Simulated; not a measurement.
# MgSe/KF: a barrier between doped leads, part 2 of 3

Wanted: conductance against doping for MgSe/KF. The lead is MgSe rock salt(001) and the layer set into it KF rock salt(001), on a common net of side 3.833 Å (-1.6 % and +0.0 % against typed lattice constants near PBE's). Layer spacings come from each crystal relaxed along the normal on that net, and the joins take the mean spacing. The first steps treat the bulk crystals alone. r2SCAN has lattice constants of its own, so the true strain differs.

r2SCAN DFT, plane waves, PAW files (the session's first sound run).

So far. Step 3 (Band edges, strain 0.0001, crystal KF rock salt(001)): The searched edges give 6.71 eV, as on the mesh.

## Step 4: Relaxing along the normal, strain -0.0162, crystal MgSe rock salt(001)

System of this step: MgSe. The structure is tetragonal, space group I4/mmm (No. 139). Conventional cell: a = 3.833 Å, b = 3.833 Å, c = 5.573 Å, α = 90.00°, β = 90.00°, γ = 90.00°. Nearest to Se lie 6 Mg at 2.71 to 2.79 Å. Nearest to Mg lie 6 Se at 2.71 to 2.79 Å. Farther neighbours and most contacts between anions are not listed.

The crystal is held to the common net and relaxed along the normal.

The input, input.yaml:

```yaml
crystal:
  lattice:
    - [3.833, 0.0, 0.0]
    - [0.0, 3.833, 0.0]
    - [0.0, 0.0, 5.5725235908]
  atoms:
    - { symbol: Se, position: [0.0, 0.0, 0.0] }
    - { symbol: Mg, position: [0.5, 0.5, 0.0] }
    - { symbol: Se, position: [0.5, 0.5, 0.5] }
    - { symbol: Mg, position: [0.0, 0.0, 0.5] }
kpoints:
  mp_grid: { grid: [6, 6, 4] }
scf:
  occupations: { method: fixed }
  max_iter: 120
hamiltonian:
  xc: r2scan
output: {}
relax:
  f_tol: 0.01
  max_steps: 40
  cell: { fix: [a, b, angles] }
```

Launch:

```
$ dft run input.yaml --threads 4 --pin off --max-ram 16384MiB --backend cpu --events-out ev --progress --plain --runs-dir out
```

Numbers of over 12 decimals in the logs are rounded to 6 here.

Output:

```text
[...]
Crystal: 4 atoms, lattice volume = 81.871 Å³
Basis set: ecut = 500 eV, 2077 PW (Γ), exchange–correlation on 120×120×180 points (64 copies of the dense FFT grid, shifted against one another)
Bands: 32, of which v1, the nominal top of the filled ones, is band 26 counted from 1 (25 counted from 0)
Symmetry: 32 space group operations
[...]
k-points: 30 of 144
[...]
SCF iter   1: F=—  HF=-14814.819145 eV  |F-HF|=—  |Δ(HF+E_count)|=         —  Δρ=6.39e-3  dr2=2.39e-2  dr2_τ=1.47e-2  ethr=1.77e-3  ⟨swp⟩=4.7  Hψ=3415  notcnv=0  defer=115
[...]
SCF iter   7: F=-14814.898097 eV  HF=-14814.898097 eV  |F-HF|=1.59e-9  |Δ(HF+E_count)|=   5.26e-8  Δρ=1.87e-6  dr2=3.00e-9  dr2_τ=6.86e-11  ethr=1.92e-10  ⟨swp⟩=4.0  Hψ=2808  notcnv=0
SCF 1 converged in 7 iterations: F = -14814.898097 eV  dr2 = 3.00e-9
[...]
relax step   1: F+E_penalty+E_count = -14814.89809652 eV  Δ(F+E_penalty+E_count) = +0.000e0 eV  max|allowed force component| = 2.025e-29 eV/Å  Δτ_max = 0.0000 Å  P = +0.158 GPa  Ω = 81.871 Å³  fix = [a, b, alpha, beta, gamma]  reactions: a +0.956, b +0.956 GPa  (7 SCF iters, dr2 threshold 1.00e-7 eV, accepted)
Crystal: 4 atoms, lattice volume = 80.891 Å³
Basis set: ecut = 500 eV, 2029 PW (Γ), exchange–correlation on 120×120×180 points (64 copies of the dense FFT grid, shifted against one another)
[...]
SCF iter   5: F=-14814.902937 eV  HF=-14814.902937 eV  |F-HF|=1.67e-7  |Δ(HF+E_count)|=   6.63e-7  Δρ=2.16e-5  dr2=3.14e-7  dr2_τ=9.08e-9  ethr=7.69e-10  ⟨swp⟩=4.0  Hψ=3383  notcnv=0
SCF 2 converged in 5 iterations: F = -14814.902937 eV  dr2 = 3.14e-7
relax step   2: F+E_penalty+E_count = -14814.90293699 eV  Δ(F+E_penalty+E_count) = -4.840e-3 eV  max|allowed force component| = 4.432e-29 eV/Å  Δτ_max = 0.0000 Å  P = +0.909 GPa  Ω = 80.891 Å³  energy of the carried Pulay correction = +9.002e-5 eV  fix = [a, b, alpha, beta, gamma]  reactions: a +1.405, b +1.405 GPa  (5 SCF iters, dr2 threshold 4.00e-7 eV, accepted)
Crystal: 4 atoms, lattice volume = 80.831 Å³
[...]
SCF iter   4: F=-14814.902957 eV  HF=-14814.902957 eV  |F-HF|=3.81e-9  |Δ(HF+E_count)|=   2.44e-8  Δρ=3.08e-6  dr2=5.82e-9  dr2_τ=1.93e-10  ethr=3.33e-11  ⟨swp⟩=4.5  Hψ=3377  notcnv=0
SCF 3 converged in 4 iterations: F = -14814.902957 eV  dr2 = 5.82e-9
relax step   3: F+E_penalty+E_count = -14814.90295688 eV  Δ(F+E_penalty+E_count) = -1.989e-5 eV  max|allowed force component| = 4.383e-29 eV/Å  Δτ_max = 0.0000 Å  P = +0.958 GPa  Ω = 80.831 Å³  energy of the carried Pulay correction = +9.560e-5 eV  fix = [a, b, alpha, beta, gamma]  reactions: a +1.433, b +1.433 GPa  (4 SCF iters, dr2 threshold 1.73e-8 eV, accepted)
[...]
SCF iter   4: F=-14814.902850 eV  HF=-14814.902850 eV  |F-HF|=3.27e-11  |Δ(HF+E_count)|=  9.64e-10  Δρ=2.17e-7  dr2=3.65e-11  dr2_τ=1.06e-12  ethr=1.00e-12  ⟨swp⟩=3.0  Hψ=3740  notcnv=0
SCF 4 converged in 4 iterations: F = -14814.902850 eV  dr2 = 3.65e-11
relax step   4: F+E_penalty+E_count = -14814.90284973 eV  Δ(F+E_penalty+E_count) = +1.072e-4 eV  max|allowed force component| = 2.869e-29 eV/Å  Δτ_max = 0.0000 Å  P = +0.958 GPa  Ω = 80.831 Å³  fix = [a, b, alpha, beta, gamma]  reactions: a +1.433, b +1.433 GPa  stress off target by 8.34e-3 GPa on what of the cell is left free  SCF on the basis re-selected at this cell (its energy is not comparable with the rows above)  (4 SCF iters)
[...]
SCF converged after 4 iterations
Free energy (F): -14814.902850 eV
[...]
Internal energy: -14814.902850 eV  (E = F + TS)
E sigma→0 (E₀):  -14814.902850 eV
Fermi energy:    7.584012 eV
[...]
--- Stress (GPa, compression-positive) ---
        1.433200      -0.000000       0.000000
       -0.000000       1.433200       0.000000
        0.000000       0.000000       0.008338
  P = ⅓ Tr σ = 0.9582 GPa (9.582 kbar)
--- Relaxed structure (3 steps of the walk, 3 accepted, 1 SCFs on fresh bases) ---
[...]
cell:  # Å, volume = 80.8309 Å³
    - [3.833, 0.0, 0.0]
    - [0.0, 3.833, 0.0]
    - [0.0, 0.0, 5.501736]
  atoms:
    - { symbol: Se, position: [0, 0, 0.0] }
    - { symbol: Mg, position: [0.500000, 0.500000, 0.0] }
    - { symbol: Se, position: [0.500000, 0.500000, 0.500000] }
    - { symbol: Mg, position: [0, 0, 0.500000] }
```

Elapsed: 7.9 s, on 4 threads of Arm Neoverse V2, shared host; peak memory 0.59 GiB; 28 s of CPU time.

Relaxation path:

| step | energy less that of the first step (eV) | largest force component (eV/Å) | pressure (GPa) | volume (Å³) |
| --- | --- | --- | --- | --- |
| 1 | 0.0000 | 0.0000 | 0.16 | 81.87 |
| 2 | -0.0048 | 0.0000 | 0.91 | 80.89 |
| 3 | -0.0049 | 0.0000 | 0.96 | 80.83 |
| 4* | -0.0048 | 0.0000 | 0.96 | 80.83 |

Relaxation steps marked * repeat the geometry before them on a plane-wave basis chosen anew for their cell, so energy and pressure can jump there.

Forces are held to the 32 operations that the run works with; a distortion that breaks them can't arise in this run.

| conventional cell, symmetrised | before | after | change |
| --- | --- | --- | --- |
| a (Å) | 3.833 | 3.833 | +0.0 % |
| b (Å) | 3.833 | 3.833 | +0.0 % |
| c (Å) | 5.573 | 5.502 | -1.3 % |
| volume (Å³/atom) | 20.47 | 20.21 | -1.3 % |

The relaxed structure:

```xyz
4
Lattice="3.8330 0.0000 0.0000 0.0000 3.8330 0.0000 0.0000 0.0000 5.5017" Properties=species:S:1:pos:R:3 pbc="T T T"
Se    0.0000    0.0000    0.0000
Mg    1.9165    1.9165    0.0000
Se    1.9165    1.9165    2.7509
Mg    0.0000    0.0000    2.7509
```

Numbers from this step:

```yaml
free_energy: -14814.9028 eV
fermi_energy: 7.584 eV
pressure: 0.9582 GPa
```

## Step 5: The bulk crystal and its band edges, strain -0.0162, crystal MgSe rock salt(001)

The band edges of the next crystal.

The input, input.yaml:

```yaml
crystal:
  lattice:
    - [3.833, 0.0, 0.0]
    - [0.0, 3.833, 0.0]
    - [0.0, 0.0, 5.5017358455]
  atoms:
    - { symbol: Se, position: [0.0, 0.0, 0.0] }
    - { symbol: Mg, position: [0.5, 0.5, 0.0] }
    - { symbol: Se, position: [0.5, 0.5, 0.5] }
    - { symbol: Mg, position: [0.0, 0.0, 0.5] }
kpoints:
  mp_grid: { grid: [6, 6, 6] }
  band_path: { path: [VBM, CBM], npoints: 24 }
scf:
  occupations: { method: fixed }
  max_iter: 120
hamiltonian:
  xc: r2scan
output:
  eigenvalues: true
checkpoint:
  write: MgSe.run
  compress: false
  write_wavefunctions: false
```

Output:

```text
[...]
Crystal: 4 atoms, lattice volume = 80.831 Å³
Basis set: ecut = 500 eV, 2029 PW (Γ), exchange–correlation on 120×120×180 points (64 copies of the dense FFT grid, shifted against one another)
Bands: 32, of which v1, the nominal top of the filled ones, is band 26 counted from 1 (25 counted from 0)
Symmetry: 32 space group operations
[...]
k-points: 40 of 216
[...]
SCF iter   1: F=—  HF=-14814.821049 eV  |F-HF|=—  |Δ(HF+E_count)|=         —  Δρ=6.43e-3  dr2=2.35e-2  dr2_τ=1.53e-2  ethr=1.77e-3  ⟨swp⟩=4.8  Hψ=4785  notcnv=0  defer=157
[...]
SCF iter   7: F=-14814.902934 eV  HF=-14814.902934 eV  |F-HF|=1.78e-9  |Δ(HF+E_count)|=   4.64e-8  Δρ=1.82e-6  dr2=3.07e-9  dr2_τ=5.38e-11  ethr=1.92e-10  ⟨swp⟩=7.4  Hψ=4586  notcnv=0
SCF 1 converged in 7 iterations: F = -14814.902934 eV  dr2 = 3.07e-9
[...]
SCF converged after 7 iterations
Free energy (F): -14814.902934 eV
[...]
Internal energy: -14814.902934 eV  (E = F + TS)
E sigma→0 (E₀):  -14814.902934 eV
Fermi energy:    7.583972 eV
[...]
--- Band table (eV; the first three rows and the last of 40) ---
  k-point 0: bands = [... 22 lower, 5.7589, 7.5124, 7.5124, 7.5840, 10.0907, 11.0734, 12.0895, 15.4657, ... 2 higher]
  k-point 1: bands = [... 22 lower, 5.8480, 7.0061, 7.3506, 7.3506, 10.3636, 11.7474, 12.2205, 14.9813, ... 2 higher]
  k-point 2: bands = [... 22 lower, 6.1058, 6.1058, 6.9563, 6.9563, 11.1471, 12.6099, 12.8211, 14.0800, ... 2 higher]
  k-point 39: bands = [... 22 lower, 4.1491, 4.1491, 5.0935, 5.0935, 12.6427, 12.6427, 15.2083, 15.2083, ... 2 higher]
```

Wall time 8.4 s (4 threads); peak memory 0.55 GiB; 31 s of CPU time.

This step gave:

- free energy: -14814.9029 eV
- gap on the k-mesh: 2.430 eV
- gap on path: 2.430 eV, by band count; negative where bands overlap
- edge places on path: 0, 1.159 1/A along the path

The electronic bands at the labelled points (eV, zero at the Fermi level (highest filled level under fixed occupations); v1 is the highest filled band, c1 the lowest empty one):

| point | v4 | v3 | v2 | v1 | c1 | c2 | c3 | c4 |
| --- | --- | --- | --- | --- | --- | --- | --- | --- |
| VBM | -1.83 | -0.07 | -0.07 | 0.00 | 2.51 | 3.49 | 4.51 | 7.88 |
| halfway | -2.76 | -2.60 | -1.17 | -1.06 | 4.76 | 5.21 | 5.66 | 7.78 |
| CBM | -1.96 | -1.96 | -1.82 | -1.82 | 2.43 | 2.43 | 4.45 | 4.45 |

The searched edges give 2.43 eV, as on the mesh.

## Step 6: Conductance between doped leads, carrier density 2e20 electrons a cm³

This step: r2SCAN DFT, plane waves, PAW files; ballistic transmission by layer matching, the first crystal as both leads.

System of this step: MgSe (9) / KF (3). The cell holds 24 atoms: 9 Se, 9 Mg, 3 F and 3 K. Its edges and angles: a = 3.833 Å, b = 3.833 Å, c = 32.679 Å, α = 90.0°, β = 90.0°, γ = 90.0°. Regions: 0: MgSe, 18 atoms (9 Se and 9 Mg); 1: KF, 6 atoms (3 F and 3 K). The structure's axis is c. The cell carries charge −0.09602.

A background charge fills the lead's band edge, with occupations at 300 K and a denser mesh for the small Fermi surface.

The input, input.yaml:

```yaml
crystal:
  lattice:
    - [3.833, 0.0, 0.0]
    - [0.0, 3.833, 0.0]
    - [0.0, 0.0, 32.6789949765]
  atoms:
    - { symbol: Se, position: [0.0, 0.0, 0.0] }
    - { symbol: Mg, position: [0.5, 0.5, 0.0] }
    - { symbol: Se, position: [0.5, 0.5, 0.0841784738] }
    - { symbol: Mg, position: [0.0, 0.0, 0.0841784738] }
    - { symbol: Se, position: [0.0, 0.0, 0.1683569476] }
    - { symbol: Mg, position: [0.5, 0.5, 0.1683569476] }
    - { symbol: Se, position: [0.5, 0.5, 0.2525354214] }
    - { symbol: Mg, position: [0.0, 0.0, 0.2525354214] }
    - { symbol: Se, position: [0.0, 0.0, 0.3367138952] }
    - { symbol: Mg, position: [0.5, 0.5, 0.3367138952] }
    - { symbol: Se, position: [0.5, 0.5, 0.420892369] }
    - { symbol: Mg, position: [0.0, 0.0, 0.420892369] }
    - { symbol: Se, position: [0.0, 0.0, 0.5050708429] }
    - { symbol: Mg, position: [0.5, 0.5, 0.5050708429] }
    - { symbol: Se, position: [0.5, 0.5, 0.5892493167] }
    - { symbol: Mg, position: [0.0, 0.0, 0.5892493167] }
    - { symbol: Se, position: [0.0, 0.0, 0.6734277905] }
    - { symbol: Mg, position: [0.5, 0.5, 0.6734277905] }
    - { symbol: F, position: [0.5, 0.5, 0.7559159833] }
    - { symbol: K, position: [0.0, 0.0, 0.7559159833] }
    - { symbol: F, position: [0.0, 0.0, 0.8367138952] }
    - { symbol: K, position: [0.5, 0.5, 0.8367138952] }
    - { symbol: F, position: [0.5, 0.5, 0.9175118071] }
    - { symbol: K, position: [0.0, 0.0, 0.9175118071] }
total_charge: -0.09602
kpoints:
  mp_grid: { grid: [12, 12, 3] }
scf:
  occupations: { method: fermi_dirac, width: 0.02585 }
  max_iter: 120
hamiltonian:
  xc: r2scan
output:
  eigenvalues: true
  transmission: { leads: [[8, 10]], kmesh: [24, 24] }
  write_potential: true
  write_density: true
  volumetric_format: npy
```

Output:

```text
[...]
Crystal: 24 atoms, lattice volume = 480.116 Å³
Basis set: ecut = 500 eV, 12039 PW (Γ), exchange–correlation on 120×120×960 points (64 copies of the dense FFT grid, shifted against one another)
Bands: 170, of which v1, the nominal top of the filled ones, is band 141 counted from 1 (140 counted from 0)
Symmetry: 16 space group operations
[...]
k-points: 56 of 432
[...]
SCF iter   1: F=—  HF=-73730.111740 eV  |F-HF|=—  |Δ(HF+E_count)|=         —  Δρ=5.92e-3  dr2=1.35e-1  dr2_τ=1.42e-1  ethr=1.77e-3  ⟨swp⟩=6.1  Hψ=34512  notcnv=0  defer=346
[...]
SCF iter   9: F=-73730.586686 eV  HF=-73730.586686 eV  |F-HF|=1.16e-10  |Δ(HF+E_count)|=   4.96e-8  Δρ=1.87e-6  dr2=1.07e-8  dr2_τ=7.46e-10  ethr=3.54e-11  ⟨swp⟩=10.9  Hψ=37654  notcnv=0
SCF 1 converged in 9 iterations: F = -73730.586686 eV  dr2 = 1.07e-8
[...]
transmission: 417 of 4095 steps passed
transmission: 822 of 4095 steps passed
[...]
transmission: 4095 of 4095 steps passed
Second SCF, for the conductance: iteration 1, dr2 3.804e-4 eV
Second SCF, for the conductance: iteration 2, dr2 4.097e-5 eV
Second SCF, for the conductance: iteration 3, dr2 7.040e-6 eV
Second SCF, for the conductance: iteration 4, dr2 3.028e-7 eV
Second SCF, for the conductance: iteration 5, dr2 5.299e-8 eV
transmission: 417 of 4095 steps passed
transmission: 822 of 4095 steps passed
[...]
transmission: 4095 of 4095 steps passed
SCF converged after 9 iterations
Free energy (F): -73730.586686 eV
[...]
Internal energy: -73730.585098 eV  (E = F + TS)
E sigma→0 (E₀):  -73730.585892 eV
Entropy (-TS):   -0.001587 eV (-0.066 meV/atom)
Fermi energy:    9.330558 eV
[...]
--- Band table (eV; the first three rows and the last of 56) ---
  k-point 0: bands = [... 137 lower, 6.4071, 6.5184, 6.5777, 6.5777, 9.3097, 9.5559, 9.7356, 10.0644, ... 25 higher]
  k-point 1: bands = [... 137 lower, 6.4072, 6.5137, 6.5777, 6.5777, 9.3105, 9.5495, 9.7629, 10.0103, ... 25 higher]
  k-point 2: bands = [... 137 lower, 6.4109, 6.4551, 6.5749, 6.5754, 9.5555, 9.7903, 9.9919, 10.2933, ... 25 higher]
  k-point 55: bands = [... 137 lower, 4.7302, 4.8029, 5.2336, 5.2617, 9.0786, 9.2203, 9.3683, 9.7821, ... 25 higher]
--- Transmission ---
  basis      : 145 plane waves across, 45 finite elements along
  points     : 91, standing for a mesh of 24 x 24
  filling    : by a second SCF (5 iterations) under fermi_dirac of width 0.025852 eV on a mesh of 24 x 24 x 6, whose Fermi level is 9.331580 eV
  energies   : 21 from -0.258520 to 0.258520 eV about the Fermi level, 0.025852 eV apart; the leads are filled to 0.000000 eV, and channels, transmission and decay are at 0.000000 eV
  crystal 0  : Se1Mg1, at the sites [8, 10], period 2.7509 Å, over 24.76 Å; its Hamiltonian steps by up to 12.6 meV
    offset         : up to 0.0000 Å between an atom of the period and one for which it stands
    filled         : 1.4 meV over the level at which it is neutral
    channels       : 5.381944e-2 a spin
    conductance    : 2.9503e13 S/m² at 300 K; may be off by some 0.0 % by where its bands' edges are placed, 40.1 % from the k-mesh, 1.0 % from the distance to neutral
    slowest decay  : 0.0185 /Å at (0.5000, 0.4167)
  junction   : crystal 0 to crystal 0, 11.68 to 41.61 Å
    transmission   : 2.818412e-3 a spin
    conductance    : 3.4182e11 S/m² at 300 K (3.1724e10 on every other point, 4.5186e11 on every other energy)
    error estimate : 32.2 % from the energy spacing and 0.0 % from band edges of the leads and from resonances (wavevectors taken as independent; lower de), 163.1 % from the k-mesh, 193.6 % from the steps of its leads' Hamiltonians or their offsets (lay more layers), 0.4 % from the distance to neutral
    resistance     : 2.8916e0 Ω µm² beyond half of each lead's own
```

Run time: 21 min. Hardware: 4 threads; peak memory 14 GiB.

Numbers from this step:

```yaml
free_energy: -73730.5867 eV
fermi_energy: 9.331 eV
transmission_at_the_fermi_level_a_spin_zone_mean: 0.002818
channels_of_the_lower_lead: 0.05382
potential_step_in_the_lower_lead: 12.6 meV
ballistic_conductance_of_the_lower_lead: 2.95e13 S/m²
junction_conductance: 3.42e11 S/m²
error_estimates_by_source_in_the_log_s_order: 32.2, 0, 163.1, 193.6, 0.4 %
resistance_area_product_beyond_the_leads: 2.892 Ω um²
```

One spin. Table of transmission, zone mean by energy, zero at the Fermi level of the second SCF:

| energy (eV) | transmission, zone mean |
| --- | --- |
| -0.259 | 0 |
| -0.233 | 0 |
| -0.207 | 0 |
| -0.181 | 5.4e-6 |
| -0.155 | 4.5e-6 |
| -0.129 | 3.7e-4 |
| -0.103 | 1.2e-4 |
| -0.078 | 5.0e-5 |
| -0.052 | 3.0e-5 |
| -0.026 | 2.6e-5 |
| 0.000 | 0.00282 |
| 0.026 | 4.5e-4 |
| 0.052 | 2.0e-4 |
| 0.078 | 1.2e-4 |
| 0.103 | 4.0e-4 |
| 0.129 | 2.7e-4 |
| 0.155 | 1.9e-4 |
| 0.181 | 1.4e-4 |
| 0.207 | 1.1e-4 |
| 0.233 | 0.00116 |
| 0.259 | 4.1e-4 |

One spin. The open channels, zone mean by energy, zero at the Fermi level of the second SCF:

| energy (eV) | open channels, zone mean |
| --- | --- |
| -0.259 | 0 |
| -0.233 | 0 |
| -0.207 | 0 |
| -0.181 | 0.00347 |
| -0.155 | 0.00347 |
| -0.129 | 0.0243 |
| -0.103 | 0.0260 |
| -0.078 | 0.0260 |
| -0.052 | 0.0399 |
| -0.026 | 0.0399 |
| 0.000 | 0.0538 |
| 0.026 | 0.0747 |
| 0.052 | 0.0747 |
| 0.078 | 0.0747 |
| 0.103 | 0.0816 |
| 0.129 | 0.102 |
| 0.155 | 0.102 |
| 0.181 | 0.102 |
| 0.207 | 0.116 |
| 0.233 | 0.130 |
| 0.259 | 0.144 |

Transmission over k1 and k2. At 0.0000 eV from the Fermi level; zeros and values more than six decades under the largest are shown at that floor.

log10 of the mean of each cell; the least values stand at a floor. Values, 12 rows by 16 columns:
```
-1.5 -1.0 -6.7 -6.7 -6.7 -6.7 -6.7 -6.7 -6.7 -6.7 -6.7 -6.7 -6.7 -6.7 -1.5 -1.0
-6.7 -6.7 -6.7 -6.7 -6.7 -6.7 -6.7 -6.7 -6.7 -6.7 -6.7 -6.7 -6.7 -6.7 -6.7 -6.7
-6.7 -6.7 -6.7 -6.7 -6.7 -6.7 -6.7 -6.7 -6.7 -6.7 -6.7 -6.7 -6.7 -6.7 -6.7 -6.7
-6.7 -6.7 -6.7 -6.7 -6.7 -6.7 -6.7 -6.7 -6.7 -6.7 -6.7 -6.7 -6.7 -6.7 -6.7 -6.7
-6.7 -6.7 -6.7 -6.7 -6.7 -6.7 -6.7 -6.7 -6.7 -6.7 -6.7 -6.7 -6.7 -6.7 -6.7 -6.7
-6.7 -6.7 -6.7 -6.7 -6.7 -6.7 -6.7 -5.1 -4.4 -5.4 -6.7 -6.7 -6.7 -6.7 -6.7 -6.7
-6.7 -6.7 -6.7 -6.7 -6.7 -6.7 -6.7 -6.7 -5.1 -6.7 -6.7 -6.7 -6.7 -6.7 -6.7 -6.7
-6.7 -6.7 -6.7 -6.7 -6.7 -6.7 -6.7 -6.7 -6.7 -6.7 -6.7 -6.7 -6.7 -6.7 -6.7 -6.7
-6.7 -6.7 -6.7 -6.7 -6.7 -6.7 -6.7 -6.7 -6.7 -6.7 -6.7 -6.7 -6.7 -6.7 -6.7 -6.7
-6.7 -6.7 -6.7 -6.7 -6.7 -6.7 -6.7 -6.7 -6.7 -6.7 -6.7 -6.7 -6.7 -6.7 -6.7 -6.7
-1.5 -1.5 -6.7 -6.7 -6.7 -6.7 -6.7 -6.7 -6.7 -6.7 -6.7 -6.7 -6.7 -6.7 -6.7 -1.2
-2.9 -1.2 -6.7 -6.7 -6.7 -6.7 -6.7 -6.7 -6.7 -6.7 -6.7 -6.7 -6.7 -6.7 -1.5 -1.5
```
Columns: k1 (b1) from -0.5 to 0.458; rows upwards: k2 (b2) from -0.5 to 0.458.

Open channels of the lower lead over k1 and k2. At 0.0000 eV from the Fermi level.

Values, 12 rows by 16 columns, each cell a mean:
```
1.17 0.83 0.00 0.00 0.00 0.00 0.00 0.00 0.00 0.00 0.00 0.00 0.00 0.00 0.17 1.17
0.00 0.00 0.00 0.00 0.00 0.00 0.00 0.00 0.00 0.00 0.00 0.00 0.00 0.00 0.00 0.00
0.00 0.00 0.00 0.00 0.00 0.00 0.00 0.00 0.00 0.00 0.00 0.00 0.00 0.00 0.00 0.00
0.00 0.00 0.00 0.00 0.00 0.00 0.00 0.00 0.00 0.00 0.00 0.00 0.00 0.00 0.00 0.00
0.00 0.00 0.00 0.00 0.00 0.00 0.00 0.00 0.00 0.00 0.00 0.00 0.00 0.00 0.00 0.00
0.00 0.00 0.00 0.00 0.00 0.00 0.00 0.33 0.83 0.17 0.00 0.00 0.00 0.00 0.00 0.00
0.00 0.00 0.00 0.00 0.00 0.00 0.00 0.00 0.33 0.00 0.00 0.00 0.00 0.00 0.00 0.00
0.00 0.00 0.00 0.00 0.00 0.00 0.00 0.00 0.00 0.00 0.00 0.00 0.00 0.00 0.00 0.00
0.00 0.00 0.00 0.00 0.00 0.00 0.00 0.00 0.00 0.00 0.00 0.00 0.00 0.00 0.00 0.00
0.00 0.00 0.00 0.00 0.00 0.00 0.00 0.00 0.00 0.00 0.00 0.00 0.00 0.00 0.00 0.00
0.17 0.17 0.00 0.00 0.00 0.00 0.00 0.00 0.00 0.00 0.00 0.00 0.00 0.00 0.00 0.33
2.00 1.00 0.00 0.00 0.00 0.00 0.00 0.00 0.00 0.00 0.00 0.00 0.00 0.00 0.17 1.50
```
Columns: k1 (b1) from -0.5 to 0.458; rows upwards: k2 (b2) from -0.5 to 0.458.

G = 3.4e11 S/m² (1/G = 2.93 Ω µm²). The largest error estimate is 194 %, from the leads' potential steps. In the worse lead the potential repeats within 13 meV, which the program lets pass, though it still puts 194 % of error on the junction's conductance through them.

(Continued in part 3 of 3.)

[Logs are printed without paths, hosts, clocks, repeated set-up lines and the standing remarks that a program may print on its own settings, such as how far it seeks lower states.]

[Hosts, paths, dates, database ids (printed as entryN), source tags and the programs' standing remarks are cut or masked in the printed files.]
